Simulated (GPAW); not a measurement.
Records of electronic-structure calculations.

**A Sc chain with a Cl atom on top of one atom: converging a transmission**

The cell holds 14 atoms: 13 Sc and 1 Cl. Cell: a = 9.000 Å, b = 9.000 Å, c = 36.400 Å, α = 90.0°, β = 90.0°, γ = 90.0°. Regions: left lead, 6 atoms (6 Sc); channel, 2 atoms (1 Sc and 1 Cl); right lead, 6 atoms (6 Sc). Vacuum lies along a and b. The structure is stacked along c, and the current runs across the ab planes.

* method: GPAW LCAO, PAW setups; Landauer transmission from Green's functions with principal layers (ASE), zero bias (and 1 further level or step)
* program: GPAW 26.7.0
* settings of one run: szp(dzp) basis, PBE, grid spacing 0.2 Å, smearing width 0.1 eV, energies (-2, 2, 0.05) eV, broadening 0.0001 eV, 1×1×2 SCF mesh, 10 k-points along the leads, period 11.2 Å, temperature 500 K, bias (0.1, 0.2, 0.5, 1, 1.5, 2) V
* cost: 18 runs, 50 min in all on 2 threads of Intel Xeon 6975P-C (Granite Rapids), shared host (the runs of this entry)
* notes: The geometry was built from estimated bond lengths and not relaxed, so the numbers describe this model structure. The run had no spin polarisation, so a magnetic state, which chains and small molecules with open shells often have, wasn’t tested. The currents use the zero-bias T(E) throughout, which holds only while the bias is small against the distance to the nearest feature. Within about eight thermal energies of the Fermi level ln T(E) bends sharply from one computed energy to the next, or the lead’s channel count changes, so the thermal averages, above all the thermopower, rest on an interpolation that may be rough.
* conductance at the base settings: 2.30 G₀
* range over the lead periods between scatterer and principal layer (0 to 6): 2.28 to 2.30 G₀
* range over the width of the vacuum box (5 to 13 Å): 2.04 to 3.08 G₀
* range over the density threshold (1.0e-4 to 0.1): 2.02 to 2.30 G₀
* range over the energy step (0.0125 to 0.2 eV): 2.10 to 2.30 G₀

At the base settings the conductance, averaged at 500 K, is 2.30 G₀. In the lead periods between scatterer and principal layer, no value tried moves the conductance by 3 %.

[Hosts, paths, dates, database ids (printed as entryN), source tags and the programs' standing remarks are cut or masked in the printed files.]
